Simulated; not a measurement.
# Simulated STM of 2H-MoSSe on Au(111), part 3 of 3

Aim: Tersoff-Hamann images and vacuum spectra of 2H-MoSSe on Au(111).

Plane-wave DFT, PBE-D3(BJ), built-in PAW (the session's first sound run).

So far. Step 2 (Relaxing the slab): The work function of the upper face is 5.25 eV.

**3. Band densities for the images (continued)**

Level of this step: plane-wave DFT, PBE-D3(BJ), built-in PAW; Tersoff-Hamann images.

Band density in the ca plane at fractional y = 0.500, with atoms of Au and Se and Mo and S within 0.2 Å of it.

Values in Å⁻³, 8 rows by 16 columns, each cell a mean:
```
0.01 0.01 0.01 0.01 0.06 0.02 0.00 0.01 0.06 0.08 0.01 0.00 0.00 0.00 0.00 0.00
0.01 0.02 0.02 0.01 0.02 0.01 0.00 0.01 0.10 0.10 0.02 0.00 0.00 0.00 0.00 0.00
0.01 0.01 0.02 0.01 0.03 0.01 0.01 0.01 0.03 0.04 0.02 0.01 0.00 0.00 0.00 0.00
0.01 0.01 0.01 0.03 0.10 0.04 0.02 0.00 0.01 0.01 0.02 0.04 0.00 0.00 0.00 0.00
0.01 0.01 0.01 0.02 0.07 0.03 0.02 0.01 0.01 0.01 0.02 0.03 0.00 0.00 0.00 0.00
0.01 0.02 0.02 0.01 0.02 0.01 0.01 0.01 0.01 0.01 0.00 0.00 0.00 0.00 0.00 0.00
0.01 0.01 0.02 0.01 0.02 0.01 0.00 0.00 0.01 0.01 0.00 0.00 0.00 0.00 0.00 0.00
0.01 0.01 0.01 0.02 0.08 0.03 0.00 0.00 0.02 0.02 0.00 0.00 0.00 0.00 0.00 0.00
```
Columns run along c (16.0 Å, from fractional 0.38 to 0.90 of the cell), rows up along a (5.6 Å). Atoms in or near the plane, at fractional coordinates: Au at (0.52, 0.00), Au at (0.52, 0.50), Se at (0.61, 0.50), Mo at (0.67, 0.83), S at (0.72, 0.50).

By hand: a state at energy E under a flat barrier decays with κ = 0.512 √(barrier in eV) Å⁻¹. For the window at +0.05 V the mean barrier is 5.25 − (+0.03) = 5.22 eV, so κ = 1.17 Å⁻¹ for states at the zone centre; the fit gives 1.24 Å⁻¹. It is larger, as for states with momentum along the surface, which decay faster.

Over the biases and setpoints the corrugation runs from 0.035 to 0.26 Å.

**4. The same run with other settings**

A run with a changed input: it repeats the earlier run that gave the images with kpoints.mp_grid.grid from [12, 12, 1] to [3, 3, 1]; its output block differs too.

The input, input.yaml:

```yaml
crystal:
  lattice:
    - [5.6291651246, 0.0, 0.0]
    - [-2.8145825623, 4.875, 0.0]
    - [0.0, 0.0, 30.4598386731]
  atoms:
    - { symbol: Au, position: [0.0, 0.0, 0.2790559757] }
    - { symbol: Au, position: [0.0, 0.5, 0.2790559757] }
    - { symbol: Au, position: [0.5, 0.0, 0.2790559757] }
    - { symbol: Au, position: [0.5, 0.5, 0.2790559757] }
    - { symbol: Au, position: [0.3333333333, 0.1666666667, 0.3563902362] }
    - { symbol: Au, position: [0.3333333333, 0.6666666667, 0.3563902362] }
    - { symbol: Au, position: [0.8333333333, 0.1666666667, 0.3563902362] }
    - { symbol: Au, position: [0.8333333333, 0.6666666667, 0.3563902362] }
    - { symbol: Au, position: [0.1672962442, 0.3335709332, 0.4371086346] }
    - { symbol: Au, position: [0.1666666667, 0.8333333333, 0.4364114436] }
    - { symbol: Au, position: [0.6664290668, 0.333725311, 0.4371086346] }
    - { symbol: Au, position: [0.666274689, 0.8327037558, 0.4371086346] }
    - { symbol: Au, position: [-0.0013466324, -0.0014339556, 0.5189661086] }
    - { symbol: Au, position: [0.0014339556, 0.5000873233, 0.5189661086] }
    - { symbol: Au, position: [0.4999126767, 0.0013466324, 0.5189661086] }
    - { symbol: Au, position: [0.5, 0.5, 0.521068238] }
    - { symbol: Se, position: [0.5, 0.5, 0.6136950681] }
    - { symbol: Se, position: [0.8333333333, 0.1666666667, 0.6133428901] }
    - { symbol: Se, position: [0.1666666667, 0.8333333333, 0.6133668891] }
    - { symbol: Mo, position: [0.5000591174, 0.8338077302, 0.6691747502] }
    - { symbol: Mo, position: [0.8337486128, 0.4999408826, 0.6691747502] }
    - { symbol: Mo, position: [0.1661922698, 0.1662513872, 0.6691747502] }
    - { symbol: S, position: [0.5, 0.5, 0.7190905395] }
    - { symbol: S, position: [0.8333333333, 0.1666666667, 0.7191713573] }
    - { symbol: S, position: [0.1666666667, 0.8333333333, 0.719162453] }
kpoints:
  mp_grid: { grid: [3, 3, 1] }
hamiltonian:
  xc: pbe
  dispersion: d3bj
scf:
  occupations: { method: fermi_dirac, width: 0.05 }
  convergence: { dr2_threshold: 1.0e-09 }
  n_extra_bands: 46
efield:
  axis: 3
  dipole_correction: true
  ramp_position: 0.97
  ramp_width: 0.06
output:
  band_densities: [{ e_range: [-0.4, 0] }, { e_range: [0, 0.4] }]
  write_potential: true
  write_density: true
  volumetric_format: npy
```

Launch:

```console
> dft run input.yaml --threads 4 --pin off --max-ram 12288MiB --backend cpu --events-out ev --progress --plain --runs-dir out
```

Numbers of over 12 decimals in the logs are rounded to 6 here.

What it wrote:

```text
[...]
Crystal: 25 atoms, lattice volume = 835.884 Å³
Basis set: ecut = 420 eV, 16409 PW (Γ)
Bands: 252, of which v1, the nominal top of the filled ones, is band 206 counted from 1 (205 counted from 0)
Symmetry: 3 space group operations
[...]
k-points: 3 of 9 (time reversal used)
[...]
SCF iter   1: F=—  HF=-244387.329745 eV  |F-HF|=—  |Δ(HF+E_count)|=         —  Δρ=4.51e-3  dr2=1.87e0  ethr=1.77e-3  p=-0.097 e·Å  D=-2.11e-2 V/Å  ΔV_dip=0.64 eV  dr2_dipole=1.20e-1  V_vac-E_F(+/−)=5.02/4.38 eV  ⟨swp⟩=7.3  Hψ=3159  notcnv=0  defer=43
[...]
SCF iter  19: F=-244387.266965 eV  HF=-244387.266965 eV  |F-HF|=5.82e-11  |Δ(HF+E_count)|=   1.37e-9  Δρ=2.41e-7  dr2=7.93e-10  ethr=1.00e-12  p=-0.016 e·Å  D=-3.55e-3 V/Å  ΔV_dip=0.11 eV  dr2_dipole=6.04e-11  V_vac-E_F(+/−)=5.35/5.24 eV  ⟨swp⟩=15.0  Hψ=3597  notcnv=0
SCF 1 converged in 19 iterations: F = -244387.266965 eV  dr2 = 7.93e-10
[...]
SCF converged after 19 iterations
Free energy (F): -244387.266965 eV
[...]
Internal energy: -244387.157138 eV  (E = F + TS)
E sigma→0 (E₀):  -244387.212052 eV
Entropy (-TS):   -0.109827 eV (-4.393 meV/atom)
Fermi energy:    6.745318 eV
Dipole field:    D = -0.003545 V/Å  (p = -0.016375 e·Å, saw-weighted, corrected)
Work function:   Φ+ = 5.3450 eV   Φ− = 5.2370 eV
[...]
--- Band table (eV) ---
  k-point 0: bands = [... 202 lower, 6.4920, 6.4920, 6.5394, 7.4941, 7.4941, 7.5957, 7.6021, 7.6021, ... 42 higher]
  k-point 1: bands = [... 202 lower, 5.7272, 5.7973, 6.6136, 6.7494, 6.7604, 7.2070, 7.2825, 7.5803, ... 42 higher]
  k-point 2: bands = [... 202 lower, 5.1418, 5.1427, 5.6634, 5.6659, 5.7509, 7.3681, 7.3700, 7.4033, ... 42 higher]
--- Band densities, each state counted as filled ---
  window                                       electrons  max residual (eV)  cut levels
  e_range: [-0.4, 0]                            2.000000             1.7e-6           0
  e_range: [0, 0.4]                             2.666667             2.0e-6           0
```

Wall time 48 s (4 threads of Arm Neoverse V1, shared host); peak memory 2.9 GiB.

| quantity | this run | earlier run | difference |
| --- | --- | --- | --- |
| work function, upper face (eV) | 5.345 | 5.247 | 0.098 |
| dipole along the normal (e·Å) | -0.01638 | -0.002150 | -0.014 |
| decay constant at -0.4 V (Å⁻¹) | 1.229 | 1.213 | 0.016 |
| corrugation at -0.4 V, setpoint from 3 Å (Å) | 0.1900 | 0.1736 | 0.016 |
| decay constant at +0.4 V (Å⁻¹) | 1.246 | 1.252 | -0.0063 |
| corrugation at +0.4 V, setpoint from 3 Å (Å) | 0.4648 | 0.2593 | 0.21 |

What moves beyond 0.01 in its unit (for the dipole 0.5 % and 5e-5 e·Å, for corrugations under 0.1 Å a tenth of their size): dipole along the normal (-0.0142 e·Å), corrugation at +0.4 V, setpoint from 3 Å (+0.205 Å), work function, upper face (+0.0979 eV), corrugation at -0.4 V, setpoint from 3 Å (+0.0164 Å) and decay constant at -0.4 V (+0.0157 Å⁻¹).

The change shows in the results, which are not taken further.

**5. A changed input: scf.lower_state_search = "off"**

Another changed input: it repeats the earlier run that gave the images with scf.lower_state_search to off; its output block differs too.

Edit input.yaml of step 4 so:

```diff
@@ -32,3 +32,3 @@
 kpoints:
-  mp_grid: { grid: [3, 3, 1] }
+  mp_grid: { grid: [12, 12, 1] }
 hamiltonian:
@@ -40,2 +40,3 @@
   n_extra_bands: 46
+  lower_state_search: "off"
 efield:
```

What it wrote:

```text
[...]
Crystal: 25 atoms, lattice volume = 835.884 Å³
Basis set: ecut = 420 eV, 16409 PW (Γ)
Bands: 252, of which v1, the nominal top of the filled ones, is band 206 counted from 1 (205 counted from 0)
Symmetry: 3 space group operations
[...]
k-points: 26 of 144 (time reversal used)
[...]
SCF iter   1: F=—  HF=-244387.672102 eV  |F-HF|=—  |Δ(HF+E_count)|=         —  Δρ=3.53e-3  dr2=1.37e0  ethr=1.77e-3  p=-0.097 e·Å  D=-2.11e-2 V/Å  ΔV_dip=0.64 eV  dr2_dipole=2.79e-1  V_vac-E_F(+/−)=5.24/4.60 eV  ⟨swp⟩=7.5  Hψ=27128  notcnv=0  defer=524
[...]
SCF iter  14: F=-244387.653646 eV  HF=-244387.653646 eV  |F-HF|=9.31e-10  |Δ(HF+E_count)|=  8.44e-10  Δρ=6.61e-8  dr2=1.42e-10  ethr=1.00e-12  p=-0.002 e·Å  D=-4.62e-4 V/Å  ΔV_dip=0.01 eV  dr2_dipole=2.38e-11  V_vac-E_F(+/−)=5.25/5.23 eV  ⟨swp⟩=1.0  Hψ=14194  notcnv=0
SCF 1 converged in 14 iterations: F = -244387.653646 eV  dr2 = 1.42e-10
[...]
SCF converged after 14 iterations
Free energy (F): -244387.653646 eV
[...]
Internal energy: -244387.589619 eV  (E = F + TS)
E sigma→0 (E₀):  -244387.621632 eV
Entropy (-TS):   -0.064027 eV (-2.561 meV/atom)
Fermi energy:    6.734119 eV
Dipole field:    D = -0.000465 V/Å  (p = -0.002150 e·Å, saw-weighted, corrected)
Work function:   Φ+ = 5.2470 eV   Φ− = 5.2329 eV
[...]
--- Band table (eV; the first three rows and the last of 26) ---
  k-point 0: bands = [... 202 lower, 6.6276, 6.6276, 6.6759, 7.4594, 7.4594, 7.6921, 7.6921, 7.7253, ... 42 higher]
  k-point 1: bands = [... 202 lower, 6.1456, 6.6927, 6.7202, 6.8764, 7.4661, 7.4813, 7.5339, 7.5727, ... 42 higher]
  k-point 2: bands = [... 202 lower, 5.8309, 6.3427, 6.7950, 6.8117, 6.9992, 7.3435, 7.3829, 7.7016, ... 42 higher]
  k-point 25: bands = [... 202 lower, 5.0493, 5.0505, 5.7675, 5.7680, 5.8420, 7.4466, 7.4470, 7.4711, ... 42 higher]
--- Band densities, each state counted as filled ---
  window                                       electrons  max residual (eV)  cut levels
  e_range: [-0.4, 0]                            1.958333             1.7e-6           0
  e_range: [0, 0.4]                             2.416667             8.2e-6           0
```

Elapsed: 6.8 min, on 4 threads; peak memory 7.8 GiB; 27 min of CPU time.

Tip height over the top atom over a1 and a2. Constant current at the density 2.686e-06 e/Å^3, sample bias -0.4 V.

Values in Å, 12 rows by 16 columns, each cell a mean:
```
2.97 3.01 3.05 3.06 3.06 3.04 3.00 2.96 2.95 2.96 2.97 2.98 2.98 2.97 2.95 2.95
3.01 3.05 3.08 3.09 3.06 3.03 2.98 2.95 2.94 2.95 2.96 2.96 2.95 2.94 2.94 2.96
3.03 3.07 3.08 3.07 3.04 3.00 2.96 2.95 2.96 2.97 2.98 2.97 2.96 2.95 2.96 2.99
3.02 3.04 3.03 3.01 2.98 2.97 2.97 2.99 3.02 3.03 3.03 3.01 2.98 2.96 2.97 2.99
2.98 2.99 2.98 2.96 2.96 2.98 3.01 3.05 3.07 3.08 3.06 3.03 2.98 2.96 2.96 2.97
2.95 2.95 2.94 2.94 2.96 3.01 3.05 3.09 3.10 3.09 3.06 3.02 2.97 2.94 2.94 2.95
2.96 2.95 2.94 2.95 2.99 3.03 3.07 3.09 3.09 3.06 3.02 2.98 2.95 2.95 2.96 2.97
3.00 2.98 2.96 2.96 2.99 3.02 3.05 3.05 3.03 3.01 2.98 2.96 2.97 2.99 3.01 3.01
3.02 2.98 2.96 2.96 2.98 2.99 3.00 3.00 2.97 2.96 2.96 2.98 3.02 3.05 3.06 3.05
3.01 2.97 2.94 2.94 2.96 2.96 2.96 2.95 2.94 2.95 2.98 3.02 3.06 3.08 3.08 3.05
2.98 2.95 2.95 2.96 2.97 2.97 2.96 2.95 2.94 2.96 3.00 3.04 3.07 3.07 3.05 3.02
2.95 2.96 2.98 3.01 3.02 3.01 2.99 2.96 2.95 2.97 3.00 3.03 3.04 3.03 3.00 2.97
```
Columns: a1 from 0 to 0.95; rows upwards: a2 from 0 to 0.95.

Tip height over the top atom over a1 and a2. Constant current at the density 4.928e-06 e/Å^3, sample bias +0.4 V.

Ten even steps from '0' (2.90 Å) to '9' (3.15 Å):
```
12456654210012333211
24677764200012221111
45777753100011211112
46777642100122221123
56776532112334322123
45654321234555432223
34443222356776542122
22222124578887532111
11111235789987531000
11111246899986420000
11112357899875310001
22112457888753211122
33222356776542122344
43212345554322234555
53211233432212356666
42100122221113467776
31000112111123567765
20001222211124567654
10012333211124566542
11234544211123454321
```
Columns: a1 from 0 to 0.95; rows upwards: a2 from 0 to 0.95.

| quantity | this run | earlier run | difference |
| --- | --- | --- | --- |
| work function, upper face (eV) | 5.247 | 5.247 | -2.2e-11 |
| dipole along the normal (e·Å) | -0.002150 | -0.002150 | 6.5e-12 |
| decay constant at -0.4 V (Å⁻¹) | 1.213 | 1.213 | -2.9e-10 |
| corrugation at -0.4 V, setpoint from 3 Å (Å) | 0.1736 | 0.1736 | 1.6e-11 |
| decay constant at +0.4 V (Å⁻¹) | 1.252 | 1.252 | 9.9e-11 |
| corrugation at +0.4 V, setpoint from 3 Å (Å) | 0.2593 | 0.2593 | -6.1e-12 |

Nothing in the table moves by 0.01 in its unit (for the dipole 0.5 % and 5e-5 e·Å).

**6. Results**

```
work function                                                          : 5.25 eV
filled states, sample bias -0.05 V, setpoint the mean density at 3 Å   : corrugation 0.15 Å, highest over S
filled states, sample bias -0.05 V, setpoint the mean density at 4.5 Å : corrugation 0.035 Å, highest over S
filled states, sample bias -0.4 V, setpoint the mean density at 3 Å    : corrugation 0.17 Å, highest over S
filled states, sample bias -0.4 V, setpoint the mean density at 4.5 Å  : corrugation 0.044 Å, highest over S
filled states, sample bias -1.2 V, setpoint the mean density at 3 Å    : corrugation 0.23 Å, highest over S
filled states, sample bias -1.2 V, setpoint the mean density at 4.5 Å  : corrugation 0.048 Å, highest over S
empty states, sample bias +0.05 V, setpoint the mean density at 3 Å    : corrugation 0.25 Å, highest over S
empty states, sample bias +0.05 V, setpoint the mean density at 4.5 Å  : corrugation 0.089 Å, highest over S
empty states, sample bias +0.4 V, setpoint the mean density at 3 Å     : corrugation 0.26 Å, highest over S
empty states, sample bias +0.4 V, setpoint the mean density at 4.5 Å   : corrugation 0.094 Å, highest over S
empty states, sample bias +1.2 V, setpoint the mean density at 3 Å     : corrugation 0.21 Å, highest over S
empty states, sample bias +1.2 V, setpoint the mean density at 4.5 Å   : corrugation 0.053 Å, highest over S
```

What this shows: The bright spots lie over S in the filled states and over S in the empty states, with corrugations from 0.035 to 0.26 Å. Between 3 and 5 Å the density falls as exp(−2κz) with κ from 1.19 to 1.27 Å⁻¹, so the current drops by a factor of 11 to 13 per ångström. Windows of 0.1 eV or less hold few states of the mesh, so their images are sensitive to sampling. The Tersoff-Hamann model takes an s-wave tip and leaves out forces between tip and sample. The metal is strained in the plane to fit the layer, and one registry was run. Spin-orbit coupling is left out, which matters for the bands of elements this heavy.

[Logs are printed without paths, hosts, clocks, repeated set-up lines and the standing remarks that a program may print on its own settings, such as how far it seeks lower states.]

[Hosts, paths, dates, database ids (printed as entryN), source tags and the programs' standing remarks are cut or masked in the printed files.]
